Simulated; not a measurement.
## Core levels in a random alloy: AlRh (Al on 50 % of the Rh sites, one arrangement)

What do XPS lines of AlRh (Al on 50 % of the Rh sites, one arrangement) look like, site by site?

Program: an electronic-structure code. Level of theory: DFT, LDA, plane-wave PAW, default files, scalar-relativistic. Results are calculated unless marked as measured.

## 1. Starting point

Symmetry: Fmm2, No. 42, orthorhombic system. Conventional cell: a = 7.876 Å, b = 11.138 Å, c = 11.138 Å, α = 90.00°, β = 90.00°, γ = 90.00°. Nearest to Rh lie 7 Rh at 2.78 Å and 5 Al at 2.78 Å. Nearest to Rh lie 6 Al at 2.78 Å and 6 Rh at 2.78 Å. Nearest to Al lie 5 Al at 2.78 Å and 7 Rh at 2.78 Å. Rh has 8 Al at 2.78 Å and 4 Rh at 2.78 Å nearest. Al has 6 Rh at 2.78 Å and 6 Al at 2.78 Å nearest. Al has 5 Al at 2.78 Å and 7 Rh at 2.78 Å nearest. It derives from Rh. How the cell was made: random alloy; site: Rh; solute: Al; fraction 0.5; sites picked by the rule 'random', which a small cell need not show; lattice typed at the start. Farther neighbours are not listed.

Structure file:

```cif
data_structure
_symmetry_space_group_name_H-M 'P 1'
_symmetry_Int_Tables_number 1
_cell_length_a 6.8205
_cell_length_b 6.8205
_cell_length_c 6.8205
_cell_angle_alpha 109.471
_cell_angle_beta 109.471
_cell_angle_gamma 109.471
_cell_volume 244.24
loop_
_atom_site_label
_atom_site_type_symbol
_atom_site_fract_x
_atom_site_fract_y
_atom_site_fract_z
_atom_site_occupancy
Rh1 Rh 0.00000 0.25000 0.75000 1
Rh2 Rh 0.00000 0.50000 0.50000 1
Al3 Al 0.00000 0.75000 0.25000 1
Rh4 Rh 0.25000 0.00000 0.75000 1
Al5 Al 0.00000 0.00000 0.00000 1
Al6 Al 0.25000 0.25000 0.50000 1
Rh7 Rh 0.25000 0.50000 0.25000 1
Al8 Al 0.50000 0.75000 0.75000 1
Al9 Al 0.25000 0.75000 0.00000 1
Al10 Al 0.50000 0.00000 0.50000 1
Al11 Al 0.50000 0.25000 0.25000 1
Rh12 Rh 0.75000 0.50000 0.75000 1
Rh13 Rh 0.50000 0.50000 0.00000 1
Al14 Al 0.75000 0.75000 0.50000 1
Rh15 Rh 0.75000 0.00000 0.25000 1
Rh16 Rh 0.75000 0.25000 0.00000 1
```

## 2. Relaxation

Atoms near a foreign or missing neighbour move off the ideal sites, so they are relaxed first.

File input.yaml:

```yaml
crystal:
  lattice:
    - [-3.9377997864, 3.9377997864, 3.9377997864]
    - [3.9377997864, -3.9377997864, 3.9377997864]
    - [3.9377997864, 3.9377997864, -3.9377997864]
  atoms:
    - { symbol: Rh, position: [0.0, 0.25, 0.75] }
    - { symbol: Rh, position: [0.0, 0.5, 0.5] }
    - { symbol: Al, position: [0.0, 0.75, 0.25] }
    - { symbol: Rh, position: [0.25, 0.0, 0.75] }
    - { symbol: Al, position: [0.0, 0.0, 0.0] }
    - { symbol: Al, position: [0.25, 0.25, 0.5] }
    - { symbol: Rh, position: [0.25, 0.5, 0.25] }
    - { symbol: Al, position: [0.5, 0.75, 0.75] }
    - { symbol: Al, position: [0.25, 0.75, 0.0] }
    - { symbol: Al, position: [0.5, 0.0, 0.5] }
    - { symbol: Al, position: [0.5, 0.25, 0.25] }
    - { symbol: Rh, position: [0.75, 0.5, 0.75] }
    - { symbol: Rh, position: [0.5, 0.5, 0.0] }
    - { symbol: Al, position: [0.75, 0.75, 0.5] }
    - { symbol: Rh, position: [0.75, 0.0, 0.25] }
    - { symbol: Rh, position: [0.75, 0.25, 0.0] }
kpoints:
  mp_grid: { grid: [4, 4, 4] }
scf:
  occupations: { method: fermi_dirac, width: 0.08 }
  n_extra_bands: 16
hamiltonian:
  xc: lda
  pseudopotentials: { kind: paw }
output:
  forces: true
relax:
  f_tol: 0.04
  max_steps: 35
```

The run is started by

```sh
$ dft run input.yaml --threads 4 --pin off --max-ram 14336MiB --backend cpu --events-out ev --progress --plain --runs-dir out
```

Numbers of over 12 decimals in the logs are rounded to 6 here.

The log of the run:

```text
scf.n_extra_bands = 16 over 80 filled bands (N_el = 160.0): the run solves 96 bands
Engine: dft, aarch64-unknown-linux-gnu
Pseudopotentials: kind: paw
Pseudopotential: Rh, paw, valence charge 17, recommended cutoff 420 eV (normal), Rh.paw
Pseudopotential: Al, paw, valence charge 3, recommended cutoff 420 eV (normal), Al.paw
Functional definition: SPW92
  exchange = slater_x
  correlation = pw_c
Crystal: 16 atoms, lattice volume = 244.242 Å³
Basis set: ecut = 420 eV, 4753 PW (Γ)
Bands: 96, of which v1, the nominal top of the filled ones, is band 80 counted from 1 (79 counted from 0)
Symmetry: 4 space group operations
Space group: Fmm2 (ITA 42), of the structure as read, at distance tolerance 6.3e-5 Å
k-points: 18 of 64 (time reversal used)
Non-local potential: Rh, projectors of the file, l = 0: 3, l = 1: 2, l = 2: 2, l = 3: 1
Non-local potential: Al, projectors of the file, l = 0: 2, l = 1: 2, l = 2: 1
PAW form: soft (Blöchl's): semilocal exchange-correlation on the pseudo side does not see the compensation charge
PAW frozen core: Rh, regenerated for the run's functional, and the local potential with it (the file was generated under x = pbe(κ = 0.804, μ = 0.219515), c = pbe(β = 0.066725))
PAW frozen core: Al, regenerated for the run's functional, and the local potential with it (the file was generated under x = pbe(κ = 0.804, μ = 0.219515), c = pbe(β = 0.066725))
PAW one-centre angular grid: Rh, 590 points (default); XC on 64 Gauss nodes
PAW one-centre angular grid: Al, 110 points (default); XC on 64 Gauss nodes
Initial density: superposition of atomic densities (neutral atoms: chi_scale 0, normalization atom), corrected by the library's trained network
Initial wavefunctions: pseudopotential atomic-orbital guess
Functional: x = slater, c = lda
SCF iter   1: F=—  HF=-54340.036424 eV  |F-HF|=—  |Δ(HF+E_count)|=         —  Δρ=1.37e-2  dr2=5.36e-1  ethr=1.77e-3  ⟨swp⟩=6.2  Hψ=6559  notcnv=0  defer=6
preconditioner: auto → Kerker (q_TF=auto, 2.543 Å⁻¹)  [metal: Δε(μ)=0.039 eV  Ē_g=5.321 eV  σ=0.080 eV  W_gap=0.12  n_scr=78 (ndim 8)  ℏωp=23.3 eV  f_vac=0.000  D(μ)=9.63/eV (n_scr^D=78)]
SCF iter   2: F=—  HF=-54339.975317 eV  |F-HF|=—  |Δ(HF+E_count)|=   6.11e-2  Δρ=6.00e-3  dr2=1.08e-1  ethr=3.35e-4  ⟨swp⟩=1.6  Hψ=2019  notcnv=0  defer=25
SCF iter   3: F=—  HF=-54339.958696 eV  |F-HF|=—  |Δ(HF+E_count)|=   1.66e-2  Δρ=1.04e-3  dr2=4.30e-3  ethr=6.77e-5  ⟨swp⟩=2.3  Hψ=2254  notcnv=0  defer=25
SCF iter   4: F=—  HF=-54339.957397 eV  |F-HF|=—  |Δ(HF+E_count)|=   1.30e-3  Δρ=3.09e-4  dr2=3.89e-4  ethr=2.69e-6  ⟨swp⟩=2.3  Hψ=2704  notcnv=0  defer=25
iter 5 did not close the SCF: its close was put off for the readings that it lacked (scf_convergence_deferred on its scf_iter line)
SCF iter   5: F=-54339.957292 eV  HF=-54339.957318 eV  |F-HF|=2.55e-5  |Δ(HF+E_count)|=   7.96e-5  Δρ=8.44e-5  dr2=3.14e-5  ethr=2.43e-7  ⟨swp⟩=2.3  Hψ=2602  notcnv=0  defer=25
SCF iter   6: F=-54339.957308 eV  HF=-54339.957309 eV  |F-HF|=7.41e-7  |Δ(HF+E_count)|=   8.62e-6  Δρ=1.82e-5  dr2=1.02e-6  ethr=1.96e-8  ⟨swp⟩=2.0  Hψ=5221  notcnv=0
SCF 1 converged in 6 iterations: F = -54339.957308 eV  dr2 = 1.02e-6
  greatest PAW one-centre occupation: 1.000 electrons in one spin orbital (limit 2), on the Rh atom at site 15 (counted from 0), in its partial waves of l = 0
relax step   1: F+E_penalty+E_count = -54339.95730828 eV  Δ(F+E_penalty+E_count) = +0.000e0 eV  max|allowed force component| = 1.592e0 eV/Å  Δτ_max = 0.0000 Å  (6 SCF iters, dr2 threshold 4.00e-5 eV, accepted)
Initial density: handed on by an earlier stage of this run
Initial wavefunctions: those handed on with the density
iter 1 solved again at ethr=1.91e-3 eV; its pass at ethr=3.10e-3 eV (dr2=3.06e0 eV) is discarded
SCF iter   1: F=—  HF=-54341.736771 eV  |F-HF|=—  |Δ(HF+E_count)|=         —  Δρ=2.22e-2  dr2=3.06e0  ethr=1.91e-3  ⟨swp⟩=1.0  Hψ=6667  notcnv=0  defer=36
preconditioner: auto → Kerker (q_TF=auto, 2.543 Å⁻¹)  [metal: Δε(μ)=0.060 eV  Ē_g=5.542 eV  σ=0.080 eV  W_gap=0.18  n_scr=78 (ndim 8)  ℏωp=23.3 eV  f_vac=0.000  D(μ)=8.56/eV (n_scr^D=54)]
SCF iter   2: F=—  HF=-54341.463957 eV  |F-HF|=—  |Δ(HF+E_count)|=   2.73e-1  Δρ=1.15e-2  dr2=1.08e0  ethr=1.91e-3  ⟨swp⟩=1.0  Hψ=1678  notcnv=0  defer=36
SCF iter   3: F=—  HF=-54341.290100 eV  |F-HF|=—  |Δ(HF+E_count)|=   1.74e-1  Δρ=1.99e-3  dr2=3.29e-2  ethr=6.75e-4  ⟨swp⟩=2.4  Hψ=2158  notcnv=0  defer=42
SCF iter   4: F=—  HF=-54341.284104 eV  |F-HF|=—  |Δ(HF+E_count)|=   6.00e-3  Δρ=5.80e-4  dr2=1.16e-3  ethr=2.06e-5  ⟨swp⟩=1.9  Hψ=2315  notcnv=0  defer=49
SCF iter   5: F=—  HF=-54341.283866 eV  |F-HF|=—  |Δ(HF+E_count)|=   2.39e-4  Δρ=2.53e-4  dr2=9.94e-5  ethr=7.23e-7  ⟨swp⟩=2.2  Hψ=2604  notcnv=0  defer=49
SCF iter   6: F=-54341.283852 eV  HF=-54341.283856 eV  |F-HF|=3.97e-6  |Δ(HF+E_count)|=   9.93e-6  Δρ=5.21e-5  dr2=7.93e-6  ethr=6.21e-8  ⟨swp⟩=3.0  Hψ=4682  notcnv=0
SCF 2 converged in 6 iterations: F = -54341.283852 eV  dr2 = 7.93e-6
  greatest PAW one-centre occupation: 1.000 electrons in one spin orbital (limit 2), on the Rh atom at site 12 (counted from 0), in its partial waves of l = 0
relax step   2: F+E_penalty+E_count = -54341.28385162 eV  Δ(F+E_penalty+E_count) = -1.327e0 eV  max|allowed force component| = 6.377e-1 eV/Å  Δτ_max = 0.1978 Å  (6 SCF iters, dr2 threshold 1.00e-4 eV, accepted)
iter 1 solved again at ethr=1.13e-3 eV; its pass at ethr=3.10e-3 eV (dr2=1.81e0 eV) is discarded
SCF iter   1: F=—  HF=-54341.895723 eV  |F-HF|=—  |Δ(HF+E_count)|=         —  Δρ=1.87e-2  dr2=1.82e0  ethr=1.13e-3  ⟨swp⟩=1.0  Hψ=6538  notcnv=0  defer=43
preconditioner: auto → Kerker (q_TF=auto, 2.543 Å⁻¹)  [metal: Δε(μ)=0.011 eV  Ē_g=5.618 eV  σ=0.080 eV  W_gap=0.03  n_scr=78 (ndim 8)  ℏωp=23.3 eV  f_vac=0.000  D(μ)=7.39/eV (n_scr^D=54)]
SCF iter   2: F=—  HF=-54341.735943 eV  |F-HF|=—  |Δ(HF+E_count)|=   1.60e-1  Δρ=9.35e-3  dr2=6.08e-1  ethr=1.13e-3  ⟨swp⟩=1.0  Hψ=1672  notcnv=0  defer=43
SCF iter   3: F=—  HF=-54341.641773 eV  |F-HF|=—  |Δ(HF+E_count)|=   9.42e-2  Δρ=1.68e-3  dr2=2.58e-2  ethr=3.80e-4  ⟨swp⟩=2.1  Hψ=2067  notcnv=0  defer=49
SCF iter   4: F=—  HF=-54341.637377 eV  |F-HF|=—  |Δ(HF+E_count)|=   4.40e-3  Δρ=4.66e-4  dr2=1.10e-3  ethr=1.62e-5  ⟨swp⟩=2.2  Hψ=2333  notcnv=0  defer=51
SCF iter   5: F=—  HF=-54341.636761 eV  |F-HF|=—  |Δ(HF+E_count)|=   6.16e-4  Δρ=2.22e-4  dr2=9.32e-5  ethr=6.86e-7  ⟨swp⟩=2.0  Hψ=2498  notcnv=0  defer=56
SCF iter   6: F=-54341.636742 eV  HF=-54341.636747 eV  |F-HF|=5.18e-6  |Δ(HF+E_count)|=   1.44e-5  Δρ=5.12e-5  dr2=8.96e-6  ethr=1.59e-8  ⟨swp⟩=4.0  Hψ=5376  notcnv=0
SCF 3 converged in 6 iterations: F = -54341.636742 eV  dr2 = 8.96e-6
relax step   3: F+E_penalty+E_count = -54341.63674177 eV  Δ(F+E_penalty+E_count) = -3.529e-1 eV  max|allowed force component| = 1.251e-1 eV/Å  Δτ_max = 0.1950 Å  (6 SCF iters, dr2 threshold 2.54e-5 eV, accepted)
[...]
relax step   4: F+E_penalty+E_count = -54341.65425880 eV  Δ(F+E_penalty+E_count) = -1.752e-2 eV  max|allowed force component| = 6.558e-2 eV/Å  Δτ_max = 0.0323 Å  (7 SCF iters, accepted)
[...]
relax step   5: F+E_penalty+E_count = -54341.66267748 eV  Δ(F+E_penalty+E_count) = -8.419e-3 eV  max|allowed force component| = 8.841e-2 eV/Å  Δτ_max = 0.1119 Å  (8 SCF iters, accepted)
[...]
relax step   6: F+E_penalty+E_count = -54341.66717377 eV  Δ(F+E_penalty+E_count) = -4.496e-3 eV  max|allowed force component| = 1.978e-2 eV/Å  Δτ_max = 0.0306 Å  (6 SCF iters, dr2 threshold 2.15e-6 eV, accepted)
iter 1 solved again at ethr=5.16e-11 eV; its pass at ethr=3.10e-3 eV (dr2=8.25e-8 eV) is discarded
SCF iter   1: F=—  HF=-54341.667174 eV  |F-HF|=—  |Δ(HF+E_count)|=         —  Δρ=5.99e-6  dr2=8.35e-8  ethr=5.16e-11  ⟨swp⟩=1.0  Hψ=4144  notcnv=0  defer=50
preconditioner: auto → Kerker (q_TF=auto, 2.543 Å⁻¹)  [metal: Δε(μ)=0.031 eV  Ē_g=5.551 eV  σ=0.080 eV  W_gap=0.10  n_scr=78 (ndim 8)  ℏωp=23.3 eV  f_vac=0.000  D(μ)=8.07/eV (n_scr^D=54)]
iter 2 did not close the SCF: its close was put off for the readings that it lacked (scf_convergence_deferred on its scf_iter line)
SCF iter   2: F=-54341.667174 eV  HF=-54341.667174 eV  |F-HF|=1.95e-8  |Δ(HF+E_count)|=   1.31e-8  Δρ=3.13e-6  dr2=2.97e-8  ethr=5.16e-11  ⟨swp⟩=1.0  Hψ=1678  notcnv=0  defer=50
iter 3 did not close the SCF: its close was put off for the readings that it lacked (scf_convergence_deferred on its scf_iter line)
SCF iter   3: F=-54341.667174 eV  HF=-54341.667174 eV  |F-HF|=2.58e-9  |Δ(HF+E_count)|=   6.78e-9  Δρ=8.80e-7  dr2=3.51e-9  ethr=1.86e-11  ⟨swp⟩=2.2  Hψ=2732  notcnv=0  defer=50
iter 4 did not close the SCF: its close was put off for the readings that it lacked (scf_convergence_deferred on its scf_iter line)
SCF iter   4: F=-54341.667174 eV  HF=-54341.667174 eV  |F-HF|=5.82e-11  |Δ(HF+E_count)|=  9.75e-10  Δρ=2.90e-7  dr2=1.40e-10  ethr=2.20e-12  ⟨swp⟩=2.1  Hψ=2437  notcnv=0  defer=50
iter 5 did not close the SCF: its close was put off for the readings that it lacked (scf_convergence_deferred on its scf_iter line)
SCF iter   5: F=-54341.667174 eV  HF=-54341.667174 eV  |F-HF|=1.46e-11  |Δ(HF+E_count)|=  1.46e-11  Δρ=7.25e-8  dr2=1.40e-11  ethr=1.00e-12  ⟨swp⟩=1.0  Hψ=1678  notcnv=0  defer=50
SCF iter   6: F=-54341.667174 eV  HF=-54341.667174 eV  |F-HF|=7.28e-12  |Δ(HF+E_count)|=  7.28e-12  Δρ=1.68e-8  dr2=9.46e-13  ethr=1.00e-12  ⟨swp⟩=1.0  Hψ=3478  notcnv=0
SCF 7 converged in 6 iterations: F = -54341.667174 eV  dr2 = 9.46e-13
relax step   7: F+E_penalty+E_count = -54341.66717381 eV  Δ(F+E_penalty+E_count) = -3.645e-8 eV  max|allowed force component| = 1.986e-2 eV/Å  Δτ_max = 0.0000 Å  (6 SCF iters, accepted)
SCF converged after 6 iterations
Free energy (F): -54341.667174 eV
Harris-Foulkes:  -54341.667174 eV  (|F-HF|=7.28e-12)
Internal energy: -54341.488796 eV  (E = F + TS)
E sigma→0 (E₀):  -54341.577985 eV
Entropy (-TS):   -0.178377 eV (-11.149 meV/atom)
Fermi energy:    13.584379 eV
--- Per-component energies (eV) ---
  E_band       = -1561.845122
  E_kinetic    = 4781.850429
  E_local      = -20878.864358  (includes V_loc(G=0)·N_el)
  E_nonlocal   = 2976.265660
  E_hartree    = 8127.555041
  E_xc         = -2079.505342
  E_vxc        = -2459.831280  (∫ρ·V_xc dr)
  E_paw        = -31263.681540  (= ΣΔE_a)
  E_vpaw       = -2236.381771  (= ΣTr[D̂ρ^β])
  E_aug_tail   = 0.006142  (compensation charges beyond the density's cutoff)
  E_ewald      = -16010.540417
  E_core_change = 5.425590  (= ΣΔE_core)
  E_smearing   = -0.178377  (= −TS)
  E_closure    = 0.000000  (closes the sum)
  Σ components = -54341.667174   (vs F -54341.667174, Δ=0.00e0)
--- Forces (eV/Å), atoms counted from 1 ---
  atom   1  Rh    -0.00809631     0.00000000    -0.00863853
  atom   2  Rh    -0.00748953     0.00000000    -0.00748953
  atom   3  Al     0.00795721     0.00000000     0.00801792
  atom   4  Rh     0.00750904     0.00000000     0.00750904
  atom   5  Al    -0.00034942     0.00771657    -0.00034942
  atom   6  Al    -0.00366209     0.00000000    -0.01532049
  atom   7  Rh     0.01262481     0.01986354     0.01262481
  atom   8  Al    -0.00217992     0.00000000    -0.00266855
  atom   9  Al     0.00801792     0.00000000     0.00795721
  atom  10  Al    -0.00034942    -0.00771657    -0.00034942
  atom  11  Al    -0.01532049     0.00000000    -0.00366209
  atom  12  Rh     0.01262481    -0.01986354     0.01262481
  atom  13  Rh    -0.00748953     0.00000000    -0.00748953
  atom  14  Al    -0.00266855     0.00000000    -0.00217992
  atom  15  Rh     0.00750904     0.00000000     0.00750904
  atom  16  Rh    -0.00863853     0.00000000    -0.00809631
  max |Σ_I F_I| component: 9.70e-7 eV/Å
--- Relaxed structure (7 steps of the walk, 7 accepted, 0 SCFs on fresh bases) ---
  F+E_penalty+E_count = -54341.66717381 eV   max|allowed force component| = 1.986e-2 eV/Å
  atoms:
    - { symbol: Rh, position: [-0.012483, 0.231708, 0.744191] }
    - { symbol: Rh, position: [0.00261606, 0.505232, 0.502616] }
    - { symbol: Al, position: [-0.033464, 0.682426, 0.215890] }
    - { symbol: Rh, position: [0.249760, -0.000479306, 0.749760] }
    - { symbol: Al, position: [0.010770, 0.043910, 0.010770] }
    - { symbol: Al, position: [0.230203, 0.266637, 0.536434] }
    - { symbol: Rh, position: [0.297818, 0.508547, 0.297818] }
    - { symbol: Al, position: [0.492792, 0.762019, 0.769226] }
    - { symbol: Al, position: [0.215890, 0.682426, -0.033464] }
    - { symbol: Al, position: [0.533140, 0.043910, 0.533140] }
    - { symbol: Al, position: [0.536434, 0.266637, 0.230203] }
    - { symbol: Rh, position: [0.710729, 0.508547, 0.710729] }
    - { symbol: Rh, position: [0.502616, 0.505232, 0.00261606] }
    - { symbol: Al, position: [0.769226, 0.762019, 0.492792] }
    - { symbol: Rh, position: [0.749760, -0.000479306, 0.249760] }
    - { symbol: Rh, position: [0.744191, 0.231708, -0.012483] }
```

Run time: 45 s. Hardware: 4 threads of Arm Neoverse V2, shared host; peak memory 0.87 GiB.

The steps of the relaxation:

| step | energy less that of the first step (eV) | largest force component (eV/Å) |
| --- | --- | --- |
| 1 | 0.0000 | 1.5921 |
| 2 | -1.3265 | 0.6377 |
| 3 | -1.6794 | 0.1251 |
| 4 | -1.6970 | 0.0656 |
| 5 | -1.7054 | 0.0884 |
| 6 | -1.7099 | 0.0198 |
| 7 | -1.7099 | 0.0199 |

Forces are held to the 4 operations that the run works with; a distortion that breaks them can't arise in this run.

The atoms that moved most (Å):

| atom | dx | dy | dz | length |
| --- | --- | --- | --- | --- |
| Al3 | -0.269 | 0.000 | -0.264 | 0.376 |
| Al9 | -0.264 | 0.000 | -0.269 | 0.376 |
| Rh7 | 0.034 | 0.343 | 0.034 | 0.346 |
| Rh12 | 0.034 | -0.343 | 0.034 | 0.346 |
| Al6 | 0.287 | 0.000 | -0.156 | 0.327 |
| Al11 | -0.156 | 0.000 | 0.287 | 0.327 |
| Al10 | 0.173 | 0.088 | 0.173 | 0.260 |
| Al5 | 0.173 | -0.088 | 0.173 | 0.260 |

Final coordinates:

```cif
data_structure
_symmetry_space_group_name_H-M 'P 1'
_symmetry_Int_Tables_number 1
_cell_length_a 6.8205
_cell_length_b 6.8205
_cell_length_c 6.8205
_cell_angle_alpha 109.471
_cell_angle_beta 109.471
_cell_angle_gamma 109.471
_cell_volume 244.24
loop_
_atom_site_label
_atom_site_type_symbol
_atom_site_fract_x
_atom_site_fract_y
_atom_site_fract_z
_atom_site_occupancy
Rh1 Rh 0.98752 0.23171 0.74419 1
Rh2 Rh 0.00262 0.50523 0.50262 1
Al3 Al 0.96654 0.68243 0.21589 1
Rh4 Rh 0.24976 0.99952 0.74976 1
Al5 Al 0.01077 0.04391 0.01077 1
Al6 Al 0.23020 0.26664 0.53643 1
Rh7 Rh 0.29782 0.50855 0.29782 1
Al8 Al 0.49279 0.76202 0.76923 1
Al9 Al 0.21589 0.68243 0.96654 1
Al10 Al 0.53314 0.04391 0.53314 1
Al11 Al 0.53643 0.26664 0.23020 1
Rh12 Rh 0.71073 0.50855 0.71073 1
Rh13 Rh 0.50262 0.50523 0.00262 1
Al14 Al 0.76923 0.76202 0.49279 1
Rh15 Rh 0.74976 0.99952 0.24976 1
Rh16 Rh 0.74419 0.23171 0.98752 1
```

This step gave:

```
free energy             : -54341.6672 eV
energy at zero smearing : -54341.5780 eV
smearing term TS        : 0.1784 eV
Fermi energy            : 13.58 eV
symmetry operations     : 4
```

The relaxation ends 107 meV an atom lower, with a largest force component of 0.020 eV/Å.

(Continued in part 2 of 3.)

[Logs are printed without paths, hosts, clocks, repeated set-up lines and the standing remarks that a program may print on its own settings, such as how far it seeks lower states.]

[Hosts, paths, dates, database ids (printed as entryN), source tags and the programs' standing remarks are cut or masked in the printed files.]

[Maps of the electrostatic potential energy from the program leave out the sawtooth potential of an applied field or a dipole correction, so their vacuum need not be flat; work functions include it.]
